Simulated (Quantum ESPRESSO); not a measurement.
# ZnSe: band edges, effective masses and transport, part 3 of 5

Aim: where do the bands of ZnSe have their extrema, how heavy are electrons and holes, and what Seebeck coefficient follows?

Quantum ESPRESSO 7.5; DFT PBEsol, scalar-relativistic, plane waves, GBRV ultrasoft pseudopotentials.

So far, gap on the ground-state mesh (eV): step 2 (a first look on a coarse mesh) 1.16; step 3 (relaxation) 1.24. The relaxed cell has a = 5.628 Å (conventional setting).

**4. Ground state**

The self-consistent density of the unstrained cell, on which its band runs build.

scf.in reads:

```
&CONTROL
  calculation = 'scf'
  prefix      = 'x'
  outdir      = './tmp'
  pseudo_dir  = './pseudo'
  tprnfor     = .true.
  tstress     = .true.
/
&SYSTEM
  ibrav       = 0
  nat         = 2
  ntyp        = 2
  ecutwfc     = 45.0
  ecutrho     = 270.0
  occupations = 'fixed'
  nbnd        = 15
/
&ELECTRONS
  conv_thr         = 1.0d-12
  mixing_beta      = 0.7
  electron_maxstep = 100
/
ATOMIC_SPECIES
 Se     78.9710  Se.upf
 Zn     65.3800  Zn.upf
CELL_PARAMETERS angstrom
     0.000000000    2.814095879    2.814095879
     2.814095879    0.000000000    2.814095879
     2.814095879    2.814095879    0.000000000
ATOMIC_POSITIONS crystal
 Se     0.000000000   0.000000000   0.000000000
 Zn     0.250000000   0.250000000   0.250000000
K_POINTS automatic
 8 8 8 0 0 0
```

The run is started by

```bash
> OMP_NUM_THREADS=1 mpirun -n 4 pw.x -nk 4 -in scf.in > scf.out
```

What it wrote:

```text
[banner, memory and clock lines left out]
Program PWSCF v.7.5

     Message from routine setup:
     using ibrav=0 with symmetry is DISCOURAGED, use correct ibrav instead

     G-vector sticks info

     bravais-lattice index     =            0
     lattice parameter (alat)  =       7.5206  a.u.
     unit-cell volume          =     300.7761 (a.u.)^3
     number of atoms/cell      =            2
     number of atomic types    =            2
     number of electrons       =        26.00
     number of Kohn-Sham states=           15
     kinetic-energy cutoff     =      45.0000  Ry
     charge density cutoff     =     270.0000  Ry
     scf convergence threshold =      1.0E-12
     mixing beta               =       0.7000
     number of iterations used =            8  plain     mixing
     Exchange-correlation= SLA  PW   PSX  PSC
                           (   1   4  10   8   0   0   0)

     celldm(1)=   7.520605  celldm(2)=   0.000000  celldm(3)=   0.000000
     celldm(4)=   0.000000  celldm(5)=   0.000000  celldm(6)=   0.000000

     crystal axes: (cart. coord. in units of alat)
               a(1) = (   0.000000   0.707107   0.707107 )
               a(2) = (   0.707107   0.000000   0.707107 )
               a(3) = (   0.707107   0.707107   0.000000 )

     reciprocal axes: (cart. coord. in units 2 pi/alat)
               b(1) = ( -0.707107  0.707107  0.707107 )
               b(2) = (  0.707107 -0.707107  0.707107 )
               b(3) = (  0.707107  0.707107 -0.707107 )

     PseudoPot. # 1 for Se read from file:
     ./pseudo/Se.upf
     Pseudo is Ultrasoft + core correction, Zval =  6.0
     Using radial grid of  877 points,  6 beta functions with:
                l(1) =   0
                l(2) =   0
                l(3) =   1
                l(4) =   1
                l(5) =   2
                l(6) =   2
     Q(r) pseudized with  8 coefficients,  rinner =    1.300   1.300   1.300
                                                       1.300   1.300

     PseudoPot. # 2 for Zn read from file:
     ./pseudo/Zn.upf
     Pseudo is Ultrasoft, Zval = 20.0
     Using radial grid of  943 points,  6 beta functions with:
                l(1) =   0
                l(2) =   0
                l(3) =   1
                l(4) =   1
                l(5) =   2
                l(6) =   2
     Q(r) pseudized with  8 coefficients,  rinner =    1.100   1.100   1.100
                                                       1.100   1.100

     atomic species   valence    mass     pseudopotential
     Se                6.00    78.97100     Se( 1.00)
     Zn               20.00    65.38000     Zn( 1.00)

     24 Sym. Ops. (no inversion) found

   Cartesian axes

     site n.     atom                  positions (alat units)
         1        Se     tau(   1) = (   0.0000000   0.0000000   0.0000000  )
         2        Zn     tau(   2) = (   0.3535534   0.3535534   0.3535534  )

     number of k points=    29
                       cart. coord. in units 2pi/alat
        k(    1) = (   0.0000000   0.0000000   0.0000000), wk =   0.0039062
        k(    2) = (   0.0883883   0.0883883  -0.0883883), wk =   0.0312500
        k(    3) = (   0.1767767   0.1767767  -0.1767767), wk =   0.0312500
        k(    4) = (   0.2651650   0.2651650  -0.2651650), wk =   0.0312500
        k(    5) = (  -0.3535534  -0.3535534   0.3535534), wk =   0.0156250
        k(    6) = (   0.1767767   0.0000000   0.0000000), wk =   0.0234375
        k(    7) = (   0.2651650   0.0883883  -0.0883883), wk =   0.0937500
        k(    8) = (   0.3535534   0.1767767  -0.1767767), wk =   0.0937500
        k(    9) = (  -0.2651650  -0.4419417   0.4419417), wk =   0.0937500
        k(   10) = (  -0.1767767  -0.3535534   0.3535534), wk =   0.0937500
        k(   11) = (  -0.0883883  -0.2651650   0.2651650), wk =   0.0937500
        k(   12) = (   0.0000000  -0.1767767   0.1767767), wk =   0.0468750
        k(   13) = (   0.3535534   0.0000000   0.0000000), wk =   0.0234375
        k(   14) = (   0.4419417   0.0883883  -0.0883883), wk =   0.0937500
        k(   15) = (  -0.1767767  -0.5303301   0.5303301), wk =   0.0937500
        k(   16) = (  -0.0883883  -0.4419417   0.4419417), wk =   0.0937500
[...]
k(   22) = (   0.3535534   0.1767767   0.0000000), wk =   0.0937500
        k(   23) = (  -0.2651650  -0.4419417   0.6187184), wk =   0.1875000
        k(   24) = (  -0.1767767  -0.3535534   0.5303301), wk =   0.0937500
        k(   25) = (  -0.1767767  -0.5303301   0.7071068), wk =   0.0937500
        k(   26) = (  -0.0883883  -0.4419417   0.6187184), wk =   0.1875000
        k(   27) = (   0.0000000  -0.3535534   0.5303301), wk =   0.0937500
        k(   28) = (  -0.7071068   0.1767767  -0.0000000), wk =   0.0468750
        k(   29) = (  -0.7071068   0.3535534   0.0000000), wk =   0.0234375

     Dense  grid:    22419 G-vectors     FFT dimensions: (  40,  40,  40)

     Smooth grid:    12195 G-vectors     FFT dimensions: (  36,  36,  36)

     Initial potential from superposition of free atoms

     starting charge      25.9998, renormalised to      26.0000
     Starting wfcs are   17 randomized atomic wfcs

     per-process dynamical memory:    36.7 Mb

     Self-consistent Calculation

     iteration #  1     ecut=    45.00 Ry     beta= 0.70
     Davidson diagonalization with overlap
     ethr =  1.00E-02,  avg # of iterations =  3.0

     Threshold (ethr) on eigenvalues was too large:
     Diagonalizing with lowered threshold

     Davidson diagonalization with overlap
     ethr =  2.72E-04,  avg # of iterations =  2.3

     total energy              =    -504.61318144 Ry
     estimated scf accuracy    <       0.07023694 Ry

     iteration #  2     ecut=    45.00 Ry     beta= 0.70
     Davidson diagonalization with overlap
     ethr =  2.70E-04,  avg # of iterations =  3.0

     total energy              =    -504.62774114 Ry
     estimated scf accuracy    <       0.06913289 Ry

     iteration #  3     ecut=    45.00 Ry     beta= 0.70
     Davidson diagonalization with overlap
     ethr =  2.66E-04,  avg # of iterations =  2.1

     total energy              =    -504.64290967 Ry
     estimated scf accuracy    <       0.00140251 Ry

     iteration #  4     ecut=    45.00 Ry     beta= 0.70
     Davidson diagonalization with overlap
     ethr =  5.39E-06,  avg # of iterations =  3.2

     total energy              =    -504.64316480 Ry
     estimated scf accuracy    <       0.00008021 Ry

     iteration #  5     ecut=    45.00 Ry     beta= 0.70
     Davidson diagonalization with overlap
     ethr =  3.08E-07,  avg # of iterations =  3.8

     total energy              =    -504.64318316 Ry
     estimated scf accuracy    <       0.00000126 Ry

     iteration #  6     ecut=    45.00 Ry     beta= 0.70
     Davidson diagonalization with overlap
     ethr =  4.86E-09,  avg # of iterations =  5.9

     total energy              =    -504.64318526 Ry
     estimated scf accuracy    <       0.00000021 Ry

     iteration #  7     ecut=    45.00 Ry     beta= 0.70
     Davidson diagonalization with overlap
     ethr =  7.96E-10,  avg # of iterations =  3.3

     total energy              =    -504.64318535 Ry
     estimated scf accuracy    <       0.00000008 Ry

     iteration #  8     ecut=    45.00 Ry     beta= 0.70
     Davidson diagonalization with overlap
     ethr =  2.89E-10,  avg # of iterations =  2.4

     total energy              =    -504.64318537 Ry
     estimated scf accuracy    <          1.6E-10 Ry

     iteration #  9     ecut=    45.00 Ry     beta= 0.70
     Davidson diagonalization with overlap
     ethr =  6.06E-13,  avg # of iterations = 11.2

     total energy              =    -504.64318537 Ry
     estimated scf accuracy    <          4.4E-10 Ry

     iteration # 10     ecut=    45.00 Ry     beta= 0.70
     Davidson diagonalization with overlap
     ethr =  6.06E-13,  avg # of iterations =  2.7

     End of self-consistent calculation

          k = 0.0000 0.0000 0.0000 (  1471 PWs)   bands (ev):

  -118.4569 -72.7846 -72.7846 -72.7846  -6.9238  -0.1305  -0.1305  -0.1305
     0.2615   0.2615   6.5075   6.5075   6.5075   7.7518  12.2372

          k = 0.0884 0.0884-0.0884 (  1516 PWs)   bands (ev):

  -118.4570 -72.7849 -72.7847 -72.7847  -6.8180  -0.1262  -0.1139  -0.1139
     0.2598   0.2598   5.1430   6.3471   6.3471   8.7604  12.1757

          k = 0.1768 0.1768-0.1768 (  1531 PWs)   bands (ev):

  -118.4570 -72.7850 -72.7848 -72.7848  -6.5422  -0.0772  -0.0772  -0.0763
     0.2611   0.2611   3.3672   6.0066   6.0066   9.2087  13.0222

          k = 0.2652 0.2652-0.2652 (  1516 PWs)   bands (ev):

  -118.4570 -72.7850 -72.7847 -72.7847  -6.2307  -0.0480  -0.0480   0.1197
     0.2724   0.2724   1.8794   5.7115   5.7115   9.0720  12.8892

          k =-0.3536-0.3536 0.3536 (  1538 PWs)   bands (ev):

  -118.4570 -72.7850 -72.7849 -72.7849  -6.0883  -0.0387  -0.0387   0.2805
     0.2805   0.4250   1.0879   5.5988   5.5988   8.9843  12.8146

          k = 0.1768 0.0000 0.0000 (  1515 PWs)   bands (ev):

  -118.4570 -72.7849 -72.7847 -72.7847  -6.7826  -0.1424  -0.0993  -0.0993
     0.2489   0.2690   5.1491   6.0590   6.0590   9.2249  11.4596

          k = 0.2652 0.0884-0.0884 (  1527 PWs)   bands (ev):

  -118.4570 -72.7849 -72.7848 -72.7848  -6.5626  -0.1288  -0.0606  -0.0581
     0.2428   0.2755   3.8254   5.6607   5.7100   9.9269  11.4094

          k = 0.3536 0.1768-0.1768 (  1533 PWs)   bands (ev):

  -118.4570 -72.7850 -72.7848 -72.7848  -6.2583  -0.0661  -0.0261   0.0416
     0.2627   0.2831   2.3658   5.2525   5.3870   9.9013  12.1744

          k =-0.2652-0.4419 0.4419 (  1535 PWs)   bands (ev):

  -118.4570 -72.7850 -72.7849 -72.7849  -6.0514  -0.0388  -0.0140   0.2297
     0.2827   0.4021   1.3301   4.8832   5.3557   9.7976  12.2786

          k =-0.1768-0.3536 0.3536 (  1528 PWs)   bands (ev):

  -118.4570 -72.7850 -72.7849 -72.7848  -6.0992  -0.0354  -0.0238   0.2100
     0.2652   0.3239   1.5978   4.7591   5.5761   9.8437  12.4511

          k =-0.0884-0.2652 0.2652 (  1531 PWs)   bands (ev):

  -118.4570 -72.7850 -72.7848 -72.7848  -6.3625  -0.0543  -0.0536  -0.0165
     0.2483   0.2821   2.8211   4.9614   5.9547   9.9574  12.6232

          k = 0.0000-0.1768 0.1768 (  1512 PWs)   bands (ev):

  -118.4570 -72.7849 -72.7847 -72.7847  -6.6547  -0.1155  -0.0936  -0.0786
     0.2491   0.2690   4.2054   5.5686   6.2947   9.5795  11.9831

          k = 0.3536 0.0000 0.0000 (  1523 PWs)   bands (ev):

  -118.4570 -72.7849 -72.7848 -72.7848  -6.4139  -0.1539  -0.0143  -0.0143
     0.2324   0.2871   3.5605   5.1951   5.1951  10.3268  10.4809

          k = 0.4419 0.0884-0.0884 (  1537 PWs)   bands (ev):

  -118.4570 -72.7850 -72.7849 -72.7849  -6.1648  -0.1140   0.0305   0.0444
     0.2634   0.2948   2.6429   4.6267   4.8767  10.1665  10.9076

          k =-0.1768-0.5303 0.5303 (  1533 PWs)   bands (ev):

  -118.4570 -72.7850 -72.7849 -72.7849  -5.9561  -0.0505   0.0478   0.1467
     0.2900   0.4034   1.7706   3.9504   4.8415  10.1571  12.0727

          k =-0.0884-0.4419 0.4419 (  1532 PWs)   bands (ev):

  -118.4570 -72.7850 -72.7849 -72.7848  -5.9323  -0.0310   0.0337   0.2225
     0.2673   0.4561   1.6053   3.5762   5.1035  10.3755  12.6243

          k = 0.0000-0.3536 0.3536 (  1538 PWs)   bands (ev):

[...]
k = 0.5303-0.0000 0.0000 (  1536 PWs)   bands (ev):

[...]
k =-0.0884-0.6187 0.6187 (  1540 PWs)   bands (ev):

[...]
k = 0.0000-0.5303 0.5303 (  1528 PWs)   bands (ev):

[...]
k =-0.7071 0.0000 0.0000 (  1524 PWs)   bands (ev):

[...]
k = 0.3536 0.1768 0.0000 (  1539 PWs)   bands (ev):

  -118.4570 -72.7850 -72.7849 -72.7848  -6.3259  -0.0962  -0.0243   0.0011
     0.2447   0.2874   3.0255   4.6844   5.5361  10.6676  11.2734

          k =-0.2652-0.4419 0.6187 (  1529 PWs)   bands (ev):

  -118.4570 -72.7850 -72.7849 -72.7848  -6.0653  -0.0346   0.0010   0.1310
     0.2733   0.3241   2.0324   4.1266   5.1591  10.7587  11.9565

          k =-0.1768-0.3536 0.5303 (  1536 PWs)   bands (ev):

  -118.4570 -72.7850 -72.7849 -72.7848  -5.9489  -0.0248   0.0167   0.2235
     0.2679   0.4787   1.4469   3.9900   4.9703  10.7241  11.9181

          k =-0.1768-0.5303 0.7071 (  1543 PWs)   bands (ev):

  -118.4570 -72.7850 -72.7850 -72.7849  -5.9633  -0.0708   0.0547   0.1167
     0.2928   0.3518   2.0956   4.0349   4.5023  10.5148  10.9066

          k =-0.0884-0.4419 0.6187 (  1541 PWs)   bands (ev):

  -118.4570 -72.7850 -72.7850 -72.7849  -5.8451  -0.0290   0.0697   0.1872
     0.2702   0.5160   1.6897   3.4898   4.3443  10.7850  12.0825

          k = 0.0000-0.3536 0.5303 (  1540 PWs)   bands (ev):

  -118.4570 -72.7850 -72.7850 -72.7849  -5.8902  -0.0164   0.0418   0.2139
     0.2554   0.4664   1.7755   3.3743   4.6640  11.1137  12.4600

          k =-0.7071 0.1768-0.0000 (  1542 PWs)   bands (ev):

  -118.4570 -72.7851 -72.7850 -72.7849  -5.8013  -0.0651   0.1090   0.1548
     0.2926   0.5125   1.6498   3.9087   3.9448  10.2226  10.7448

          k =-0.7071 0.3536 0.0000 (  1540 PWs)   bands (ev):

  -118.4570 -72.7850 -72.7850 -72.7849  -5.7985  -0.0141   0.0879   0.2223
     0.2284   0.5779   1.6800   3.6205   3.7005  11.8692  12.1194

     highest occupied, lowest unoccupied level (ev):     6.5075    7.7518

!    total energy              =    -504.64318537 Ry
     estimated scf accuracy    <          7.2E-13 Ry

     The total energy is the sum of the following terms:
     one-electron contribution =    -467.42362990 Ry
     hartree contribution      =     240.01708472 Ry
     xc contribution           =     -71.18945484 Ry
     ewald contribution        =    -206.04718536 Ry

     convergence has been achieved in  10 iterations

     Forces acting on atoms (cartesian axes, Ry/au):

     atom    1 type  1   force =    -0.00000000   -0.00000000   -0.00000000
     atom    2 type  2   force =     0.00000000    0.00000000    0.00000000

     Total force =     0.000000     Total SCF correction =     0.000000

     Computing stress (Cartesian axis) and pressure

          total   stress  (Ry/bohr**3)                   (kbar)     P=        0.24
   0.00000160   0.00000000  -0.00000000            0.24        0.00       -0.00
   0.00000000   0.00000160   0.00000000            0.00        0.24        0.00
  -0.00000000   0.00000000   0.00000160           -0.00        0.00        0.24

     XML data file, charge density, pseudopotentials, collected wavefunctions
```

Elapsed: 3.7 s, on 4 MPI ranks of AMD EPYC 9R45, shared host; peak memory 0.08 GiB.

Numbers from this step:

- pressure: 0.02400 GPa

At this level the gap is 1.24 eV on the k-mesh of the self-consistent run, which can miss the band edges.

(Continued in part 4 of 5.)

[Launcher and loader lines and one remark on files are left out of these logs.]

[Logs are printed without paths, hosts, clocks, repeated set-up lines and the standing remarks that a program may print on its own settings, such as how far it seeks lower states.]

[Hosts, paths, dates, database ids (printed as entryN), source tags and the programs' standing remarks are cut or masked in the printed files.]
